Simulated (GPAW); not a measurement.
# Ba2LaTaO6 (R-3): the La L₃ absorption edge

Aim: the near-edge shape at the La L₃ edge of Ba2LaTaO6 (R-3), and what the core hole does to it.

Calculated with GPAW 26.7.0; X-ray absorption from dipole matrix elements to empty bands, plane-wave PAW LDA, without spin-orbit coupling.

## Step 1: The starting structure

The structure is trigonal, space group R-3 (No. 148). Conventional cell: a = 6.200 Å, b = 6.200 Å, c = 14.950 Å, α = 90.00°, β = 90.00°, γ = 120.00°. Ta has 6 O at 2.02 Å nearest. Nearest to La lie 6 O at 2.40 Å. Nearest to Ba lie 12 O at 2.75 to 3.46 Å. O has 1 Ta at 2.02 Å and 1 La at 2.40 Å and 4 Ba at 2.75 to 3.46 Å nearest. Farther neighbours and most contacts between anions are not listed.

Structure file:

```cif
data_structure
_symmetry_space_group_name_H-M 'R-3:H'
_symmetry_Int_Tables_number 148
_cell_length_a 6.2004
_cell_length_b 6.2004
_cell_length_c 14.9501
_cell_angle_alpha 90.000
_cell_angle_beta 90.000
_cell_angle_gamma 120.000
_cell_volume 497.75
loop_
_atom_site_label
_atom_site_type_symbol
_atom_site_symmetry_multiplicity
_atom_site_Wyckoff_symbol
_atom_site_fract_x
_atom_site_fract_y
_atom_site_fract_z
_atom_site_occupancy
Ta1 Ta 3 b 0.33333 0.66667 0.16667 1
La1 La 3 a 0.00000 0.00000 0.00000 1
Ba1 Ba 6 c 0.33333 0.66667 0.91899 1
O1 O 18 f 0.54116 0.96763 0.24443 1
```

## Step 2: The field without a hole

The ground state comes first: it tells whether the system has a gap, which decides how the excited electron is treated.

Input file scf.py:

```python
import numpy as np
from ase import Atoms
from ase.parallel import parprint, paropen
from gpaw import GPAW, PW, FermiDirac, Mixer, MixerDif, setup_paths
from gpaw.test import gen
setup_paths.insert(0, '.')
gen('La', name='nch2p', xcname='LDA', corehole=(2, 1, 0), write_xml=True)
from gpaw.mpi import world
world.barrier()

atoms = Atoms('TaLaBa2O6',
    cell=[[3.10019595, 1.78989897, 4.98336568],
     [-3.10019595, 1.78989897, 4.98336568],
     [0, -3.57979794, 4.98336568]],
    scaled_positions=[[0.5, 0.5, 0.5],
     [0, 0, 0],
     [0.252324, 0.252324, 0.252324],
     [0.747676, 0.747676, 0.747676],
     [0.785584, 0.670895, 0.276797],
     [0.670895, 0.276797, 0.785584],
     [0.276797, 0.785584, 0.670895],
     [0.329105, 0.723203, 0.214416],
     [0.214416, 0.329105, 0.723203],
     [0.723203, 0.214416, 0.329105]],
    pbc=True)
atoms.calc = calc = GPAW(legacy_gpaw=True, mode=PW(500, force_complex_dtype=True), xc='LDA', setups={1: 'nch2p'},
    kpts={'size': (5, 5, 5), 'gamma': True}, occupations=FermiDirac(0.05),
    charge=0, mixer=Mixer(0.1, 5, 50), maxiter=150,
    convergence={'density': 0.0001, 'eigenstates': 1e-6}, txt='scf.txt')
energy = atoms.get_potential_energy() + calc.get_reference_energy()
ef = calc.get_fermi_level()
out = dict(energy=energy, fermi=ef, forces=atoms.get_forces().tolist())
parprint(f'all-electron energy {energy:.4f} eV, Fermi level {ef:.4f} eV')
ev = np.array([[calc.get_eigenvalues(k, s) for k in range(len(calc.get_ibz_k_points()))] for s in range(calc.get_number_of_spins())])
out['homo'], out['lumo'], out['counts'] = ev[ev < ef].max(), ev[ev > ef].min(), sorted(set((ev < ef).sum((0, 2)).tolist()))
out['filled'] = (ev[:, 0] < ef).sum(1).tolist()
import json
with paropen('out.json', 'w') as f:
    json.dump(out, f)
```

The run is started by

```sh
> OMP_NUM_THREADS=1 mpirun -n 4 gpaw python scf.py
```

Numbers of over 12 decimals in the logs are rounded to 6 here.

Output:

```text
Input parameters:
  convergence: {density: 0.0001,
                eigenstates: 1e-06}
  kpts: {gamma: True,
         size: (5, 5, 5)}
  maxiter: 150
  mixer: {backend: pulay,
          beta: 0.1,
          method: separate,
          nmaxold: 5,
          weight: 50}
  mode: {ecut: 500.0,
         force_complex_dtype: True,
         name: pw}
  occupations: {fixmagmom: False,
                name: fermi-dirac,
                width: 0.05}
  setups: {1: nch2p}

Initialize ...

[... PAW data sets ...]

Reference energy: -1109133.001524  # eV

Spin-paired calculation

[... convergence settings ...]
Symmetries present (total): 2
  [... symmetry matrices ...]

125 k-points: 5 x 5 x 5 Monkhorst-Pack grid
63 k-points in the irreducible part of the Brillouin zone
       k-points in crystal coordinates                weights
   0:     0.00000000    0.00000000    0.00000000          1/125
   1:     0.00000000    0.00000000    0.20000000          2/125
   2:     0.00000000    0.00000000    0.40000000          2/125
   3:     0.00000000    0.20000000   -0.40000000          2/125
   4:     0.00000000    0.20000000   -0.20000000          2/125
   5:     0.00000000    0.20000000    0.00000000          2/125
   6:     0.00000000    0.20000000    0.20000000          2/125
   7:     0.00000000    0.20000000    0.40000000          2/125
   8:     0.00000000    0.40000000   -0.40000000          2/125
   9:     0.00000000    0.40000000   -0.20000000          2/125
          ...
  62:     0.40000000    0.40000000    0.40000000          2/125

Wave functions: Plane wave expansion
  Cutoff energy: 500.000 eV
  Number of coefficients (min, max): 4195, 4227
  Pulay-stress correction: 0.000000 eV/Ang^3 (de/decut=0.000000)
  Using FFTW library
  Wavefunction extrapolation:
    Improved wavefunction reuse through dual PAW basis

Occupation numbers: Fermi-Dirac:
  width: 0.0500  # eV

Eigensolver
   Davidson(niter=2)

Densities:
  Coarse grid: 32*32*32 grid
  Fine grid: 64*64*64 grid
  Total Charge: 0.000000

Density mixing:
  Method: separate
  Backend: pulay
  Linear mixing parameter: 0.1
  old densities: 5
  Width of damping distribution: 1.1
  Damping of long wavelength oscillations: 50

[... Hamiltonian set-up ...]
Number of atoms: 10
Number of atomic orbitals: 57
Number of bands in calculation: 52
Number of valence electrons: 80
Bands to converge: occupied

... initialized

Initializing position-dependent things.

Density initialized from atomic densities
Creating initial wave functions:
  52 bands from LCAO basis set

            Ba

              O
        O     O
            Ta
          O     O
          O

            Ba

            La

Atomic positions and initial magnetic moments

Positions:
   0 Ta     0.000000    0.000000    7.475049    ( 0.0000,  0.0000,  0.0000)
   1 La     0.000000    0.000000    0.000000    ( 0.0000,  0.0000,  0.0000)
   2 Ba     0.000000    0.000000    3.772268    ( 0.0000,  0.0000,  0.0000)
   3 Ba     0.000000   -0.000000   11.177829    ( 0.0000,  0.0000,  0.0000)
   4 O      0.355558    1.616073    8.637548    ( 0.0000,  0.0000,  0.0000)
   5 O      1.221781   -1.115959    8.637548    ( 0.0000,  0.0000,  0.0000)
   6 O     -1.577339   -0.500114    8.637548    ( 0.0000,  0.0000,  0.0000)
   7 O     -1.221781    1.115959    6.312549    ( 0.0000,  0.0000,  0.0000)
   8 O     -0.355558   -1.616073    6.312549    ( 0.0000,  0.0000,  0.0000)
   9 O      1.577339    0.500114    6.312549    ( 0.0000,  0.0000,  0.0000)

Unit cell:
           periodic     x           y           z      points  spacing
  1. axis:    yes    3.100196    1.789899    4.983366    32     0.1579
  2. axis:    yes   -3.100196    1.789899    4.983366    32     0.1579
  3. axis:    yes    0.000000   -3.579798    4.983366    32     0.1579

  Lengths:   6.135869   6.135869   6.135869
  Angles:   60.696942  60.696942  60.696942

Effective grid spacing dv^(1/3) = 0.1717

iter:   1   -94.168728
iter:   2   -89.035864   -0.75  -0.90
iter:   3   -85.110388   -0.41  -1.03
iter:   4   -85.018933   -1.55  -1.36
iter:   5   -84.932794   -2.09  -1.55
iter:   6   -84.961821   -1.79  -2.12
iter:   7   -84.914045   -2.95  -2.17
iter:   8   -84.916186   -3.74  -2.64
iter:   9   -84.915680c  -4.14  -2.74
iter:  10   -84.913217c  -3.56  -2.72
iter:  11   -84.913172c  -4.94  -3.25
iter:  12   -84.913138c  -5.18  -3.35
iter:  13   -84.913134c  -5.26  -3.54
iter:  14   -84.913106c  -6.29c -3.79
iter:  15   -84.913102c  -6.53c -3.90
iter:  16   -84.913097c  -6.32c -4.31c

Converged after 16 iterations.

Dipole moment: (0.000000, -0.000000, -0.000000) |e|*Ang

Energy contributions relative to reference atoms: (reference = -1109133.001524)

Kinetic:        +43.426657
Potential:      -48.065707
External:        +0.000000
XC:             -80.172964
Entropy (-ST):   -0.000000
Local:           -0.101083
SIC:             +0.000000
--------------------------
Free energy:    -84.913097
Extrapolated:   -84.913097

Showing only first 2 kpts
 Kpt  Band  Eigenvalues  Occupancy
  0    38      6.35549    2.00000
  0    39      6.38539    2.00000
  0    40      9.97542    0.00000
  0    41     10.08929    0.00000

  1    38      6.36198    2.00000
  1    39      6.44618    2.00000
  1    40     10.26560    0.00000
  1    41     10.31765    0.00000

Fermi level: 7.79856

Gap: 3.441 eV
Transition (v -> c):
  (s=0, k=8, n=39, [0.00, 0.40, -0.40]) -> (s=0, k=0, n=40, [0.00, 0.00, 0.00])
Direct/indirect transitions are different
Direct gap: 3.549 eV
Transition at: (s=0, k=52, n=39, [0.40, 0.00, 0.40])

Forces in eV/Ang:
  0 Ta    0.00000    0.00000    0.00000
  1 La    0.00000    0.00000    0.00000
  2 Ba   -0.00000    0.00000    0.05707
  3 Ba    0.00000   -0.00000   -0.05707
  4 O     0.00622   -0.49462   -0.32844
  5 O    -0.43146    0.24192   -0.32844
  6 O     0.42524    0.25269   -0.32845
  7 O     0.43146   -0.24192    0.32844
  8 O    -0.00622    0.49462    0.32844
  9 O    -0.42524   -0.25269    0.32845
Scalar-relativistic atomic LDA calculation for La (Lanthanum, Z=57)
Core hole in 2p state (2p occupation: 6.0)
900 radial gridpoints.
|------------------------------------------------|
|------------------------------------------------|
[... the atom generator's iteration count ...]

Energy contributions:
-------------------------
Kinetic:    +8961.894385
XC:          -196.597652
Potential: -17248.057818
-------------------------
Total:      -8482.761085

state      eigenvalue         ekin         rmax
-----------------------------------------------
1s^2.0 : -1420.878060  1824.587568        0.016
2s^2.0 :  -226.309892   385.551451        0.091
2p^6.0 :  -203.128559   359.304706        0.073
3s^2.0 :   -48.391937   114.917104        0.261
3p^6.0 :   -40.963639   106.006970        0.255
3d^10.0:   -30.198267    97.249962        0.210
4s^2.0 :    -9.758543    34.978109        0.608
4p^6.0 :    -7.336477    30.541930        0.635
4d^10.0:    -3.816230    23.959327        0.672
5s^2.0 :    -1.434450     7.834268        1.405
5p^6.0 :    -0.826369     5.791865        1.583
5d^1.0 :    -0.117867     2.187025        2.236
6s^2.0 :    -0.140036     1.002321        3.764
-----------------------------------------------
(units: Bohr and Hartree)

Generating PAW setup
Kinetic energy of the core from tauc = 9250.729520479847
Cutoffs:
rc(s)=2.300
rc(p)=2.000
rc(d)=1.900
rc(vbar)=1.710
rc(comp)=1.900
rc(nct)=2.300

Kinetic energy of the core states: 8907.282992
Charge: 0.0
Core electrons: 46.0
Valence electrons: 11.0
Pseudo-core charge: 0.295028
Shape function alpha=2.770
Pseudo-electron charge 12.796179
state    eigenvalue         norm
--------------------------------
5s(2) :    -1.434450     1.417622
6s(2) :    -0.140036     1.051500
5p(6) :    -0.826369     1.094764
*p    :     0.173631
5d(1) :    -0.117867     0.994321
*d    :     0.882133
--------------------------------

Diagonalizing with gridspacing h=0.050

state   all-electron     PAW
-------------------------------
5s:      -1.434450    -1.435315
5p:      -0.826369    -0.827266
5d:      -0.117867    -0.118176
*f:                    0.054381
-------------------------------
all-electron energy -1109217.9146 eV, Fermi level 7.7986 eV
```

Run time: 53 s. Hardware: 4 MPI ranks of AMD EPYC 9R14 (Zen 4), shared host; peak memory 0.34 GiB.

The mesh shows a gap of 3.44 eV, so the hole is first treated in a charged cell, without the excited electron.

## Step 3: Spectrum without a core hole, La atom 2

Without a hole the spectrum is the empty density of states of the right symmetry on the absorber, weighted by matrix elements. It needs only the small cell and serves as the baseline. The data set with a hole of occupation 0 only carries the core orbital.

The absorber has 6 O at 2.40 Å (octahedral, site symmetry -3).

Input file xas.py:

```python
import numpy as np
from ase import Atoms
from ase.parallel import parprint, paropen
from gpaw import GPAW, PW, FermiDirac, Mixer, MixerDif, setup_paths
from gpaw.test import gen
setup_paths.insert(0, '.')
gen('La', name='nch2p', xcname='LDA', corehole=(2, 1, 0), write_xml=True)
from gpaw.mpi import world
world.barrier()

atoms = Atoms('TaLaBa2O6',
    cell=[[3.10019595, 1.78989897, 4.98336568],
     [-3.10019595, 1.78989897, 4.98336568],
     [0, -3.57979794, 4.98336568]],
    scaled_positions=[[0.5, 0.5, 0.5],
     [0, 0, 0],
     [0.252324, 0.252324, 0.252324],
     [0.747676, 0.747676, 0.747676],
     [0.785584, 0.670895, 0.276797],
     [0.670895, 0.276797, 0.785584],
     [0.276797, 0.785584, 0.670895],
     [0.329105, 0.723203, 0.214416],
     [0.214416, 0.329105, 0.723203],
     [0.723203, 0.214416, 0.329105]],
    pbc=True)
atoms.calc = calc = GPAW(legacy_gpaw=True, mode=PW(500, force_complex_dtype=True), xc='LDA', setups={1: 'nch2p'},
    kpts={'size': (5, 5, 5), 'gamma': True}, occupations=FermiDirac(0.02),
    charge=0, mixer=Mixer(0.1, 5, 50), maxiter=150,
    convergence={'density': 0.0001, 'eigenstates': 1e-6}, txt='scf.txt')
energy = atoms.get_potential_energy() + calc.get_reference_energy()
ef = calc.get_fermi_level()
out = dict(energy=energy, fermi=ef, forces=atoms.get_forces().tolist())
parprint(f'all-electron energy {energy:.4f} eV, Fermi level {ef:.4f} eV')
ev = np.array([[calc.get_eigenvalues(k, s) for k in range(len(calc.get_ibz_k_points()))] for s in range(calc.get_number_of_spins())])
out['homo'], out['lumo'], out['counts'] = ev[ev < ef].max(), ev[ev > ef].min(), sorted(set((ev < ef).sum((0, 2)).tolist()))
out['filled'] = (ev[:, 0] < ef).sum(1).tolist()

from ase.units import Ha
from gpaw.xas import dipole_matrix_elements
nb = int(calc.get_number_of_electrons() / 2) + 112
top, nb = nb, nb + 8 + nb // 12
nscf = calc.fixed_density(kpts={'size': (4, 4, 4), 'gamma': True}, nbands=nb,
    convergence={'bands': top, 'eigenstates': 5e-3}, maxiter=60, txt='nscf.txt')
cell = atoms.cell.array
ops = [cell.T @ U.T @ np.linalg.inv(cell.T) for U in nscf.wfs.kd.symmetry.op_scc]
filled = [40]  # bands filled in the ground state, by spin
E = np.arange(-25, 34, 0.1)
fwhm = np.interp(E, [4, 25], [3.41, 3.5])
Y, X, zero, highest = 0, 0, 1e9, 1e9
for spin in range(nscf.get_number_of_spins()):
    wfs = nscf.wfs
    mine = wfs.bd.get_slice()  # this rank's bands
    A = dipole_matrix_elements(wfs.setups[1])
    eps = np.zeros((wfs.kd.nibzkpts, nb))
    d = np.zeros((3, A.shape[1], wfs.kd.nibzkpts, nb), complex)
    for kpt in wfs.kpt_u:
        if kpt.s == spin and 1 in kpt.P_ani:
            eps[kpt.k, mine] = kpt.eps_n * Ha
            d[:, :, kpt.k, mine] = (kpt.weight * wfs.nspins / 2) ** 0.5 * np.inner(A, kpt.P_ani[1])
    world.sum(eps)
    world.sum(d)
    T = np.einsum('amkn,bmkn->abkn', d, d.conj()).real
    T = sum(np.einsum('ai,ijkn,bj->abkn', R, T, R) for R in ops) / len(ops)
    empty = np.ones_like(eps, bool) & (np.arange(nb) >= filled[spin])
    zero, highest = min(zero, eps[empty].min()), min(highest, eps[:, top - 1].min())
    lines = [(eps, T, empty)] if spin == 0 else lines + [(eps, T, empty)]
for eps, T, empty in lines:
    f = np.einsum('aakn->akn', T).reshape(3, -1)
    x = eps.ravel() - zero
    w = np.interp(x, E, fwhm) / 2.35482
    g = np.exp(-0.5 * ((E[:, None] - x) / w) ** 2) / (w * (2 * np.pi) ** 0.5)
    Y = Y + (f * empty.ravel()) @ g.T
    X = X + (f * ~empty.ravel()) @ g.T
out.update(E=E.round(2).tolist(), xas=Y.tolist(), xes=X.tolist(), zero=zero, valid=highest - zero, nk=len(eps), nb=nb)
for i in range(0, len(E), 10):
    parprint(f'{E[i]:7.2f}', *(f'{v:10.3e}' for v in Y[:, i]))
import json
with paropen('out.json', 'w') as f:
    json.dump(out, f)
```

The run is started by

```sh
> OMP_NUM_THREADS=1 mpirun -n 4 gpaw python xas.py
```

Output:

```text
Input parameters:
  convergence: {density: 0.0001,
                eigenstates: 1e-06}
  kpts: {gamma: True,
         size: (5, 5, 5)}
  maxiter: 150
  mixer: {backend: pulay,
          beta: 0.1,
          method: separate,
          nmaxold: 5,
          weight: 50}
  mode: {ecut: 500.0,
         force_complex_dtype: True,
         name: pw}
  occupations: {fixmagmom: False,
                name: fermi-dirac,
[...]
*d    :     0.882133
--------------------------------

Diagonalizing with gridspacing h=0.050

state   all-electron     PAW
-------------------------------
5s:      -1.434450    -1.435315
5p:      -0.826369    -0.827266
5d:      -0.117867    -0.118176
*f:                    0.054381
-------------------------------
all-electron energy -1109217.9146 eV, Fermi level 7.2986 eV
[...]
32.00  1.794e-06  1.794e-06  1.771e-06
  33.00  1.872e-06  1.872e-06  1.868e-06
[key lines of the parts left out:]
Converged after 16 iterations.
Dipole moment: (0.000000, -0.000000, -0.000000) |e|*Ang
Free energy:    -84.913097
Fermi level: 7.29857
```

The job ended after 95 s (4 MPI ranks; peak memory 0.57 GiB).

The La L₃ spectrum, La atom 2, no core hole (energy from the lowest empty level; intensity scaled to a mean of 1 over the first 20 eV; polarised curves are means over the symmetry-equivalent atoms):

```
E (eV)  isotropic  ε ⊥ c  ε ∥ c
  -2.0       0.06   0.06   0.06
  -1.4       0.13   0.13   0.13
  -0.8       0.24   0.24   0.25
  -0.2       0.42   0.41   0.43
   0.4       0.64   0.64   0.66
   1.0       0.90   0.89   0.91
   1.6       1.13   1.13   1.14
   2.2       1.30   1.30   1.31
   2.8       1.40   1.39   1.41
   3.4       1.46   1.46   1.48
   4.0       1.55   1.54   1.56
   4.6       1.67   1.67   1.67
   5.2       1.80   1.81   1.79
   5.8       1.90   1.91   1.86
   6.4       1.91   1.93   1.86
   7.0       1.83   1.86   1.78
   7.6       1.68   1.70   1.62
   8.2       1.47   1.49   1.43
   8.8       1.23   1.24   1.21
   9.4       1.00   1.00   0.99
  10.0       0.81   0.80   0.82
  10.6       0.68   0.67   0.71
  11.2       0.63   0.61   0.66
  11.8       0.61   0.59   0.65
  12.4       0.61   0.59   0.65
  13.0       0.61   0.60   0.63
  13.6       0.59   0.59   0.61
  14.2       0.57   0.57   0.57
  14.8       0.55   0.56   0.55
  15.4       0.54   0.55   0.53
  16.0       0.54   0.55   0.53
  16.6       0.55   0.55   0.54
  17.2       0.56   0.56   0.55
  17.8       0.57   0.57   0.57
  18.4       0.57   0.57   0.58
  19.0       0.57   0.57   0.58
  19.6       0.57   0.57   0.58
  20.2       0.58   0.57   0.58
  20.8       0.58   0.58   0.58
  21.4       0.58   0.59   0.58
  22.0       0.58   0.58   0.58
  22.6       0.57   0.56   0.57
  23.2       0.54   0.54   0.54
  23.8       0.51   0.50   0.52
  24.4       0.47   0.47   0.49
  25.0       0.45   0.44   0.46
  25.6       0.44   0.43   0.45
  26.2       0.43   0.43   0.45
  26.8       0.45   0.44   0.46
  27.4       0.48   0.47   0.48
  28.0       0.51   0.51   0.51
  28.6       0.56   0.56   0.55
  29.2       0.60   0.61   0.59
  29.8       0.65   0.66   0.63
  30.4       0.70   0.71   0.68
  31.0       0.74   0.75   0.73
  31.6       0.78   0.78   0.77
```

Main maxima below 30 eV (height): 6.2 eV (1.91) and 21.4 eV (0.58). At an L edge the dipole rule selects empty d (and weakly s) states on the absorber, and the strong line at the onset measures the empty part of its d band.

The same matrix elements for filled bands give the La L₃ emission of La atom 2 (ground-state approximation; energy from the lowest empty level, largest value 1):

```csv
E (eV),emission
-24.00,0.00
-23.25,0.00
-22.50,0.00
-21.75,0.01
-21.00,0.03
-20.25,0.05
-19.50,0.07
-18.75,0.08
-18.00,0.06
-17.25,0.04
-16.50,0.02
-15.75,0.01
-15.00,0.01
-14.25,0.01
-13.50,0.01
-12.75,0.01
-12.00,0.00
-11.25,0.01
-10.50,0.02
-9.75,0.06
-9.00,0.16
-8.25,0.34
-7.50,0.58
-6.75,0.81
-6.00,0.97
-5.25,0.99
-4.50,0.88
-3.75,0.66
-3.00,0.41
-2.25,0.21
-1.50,0.09
-0.75,0.03
0.00,0.01
0.75,0.00
1.50,0.00
2.25,0.00
3.00,0.00
```

Emission maxima: -19.0 eV (0.08) and -5.4 eV (1.00).

(Part 1 of 3 ends here.)

[Banner, clock and machine lines of the logs are left out without a mark of their own.]

[Logs are printed without paths, hosts, clocks, repeated set-up lines and the standing remarks that a program may print on its own settings, such as how far it seeks lower states.]

[Hosts, paths, dates, database ids (printed as entryN), source tags and the programs' standing remarks are cut or masked in the printed files.]

[Lists of maxima count a maximum above −3 eV only where it reaches 4 % of the highest in the window and stands out from its surroundings by 2 % of it (1.5 % where it reaches 55 %); shoulders and weaker maxima are passed over, and of the rest the first, up to two pre-edge ones and the few strongest are named.]
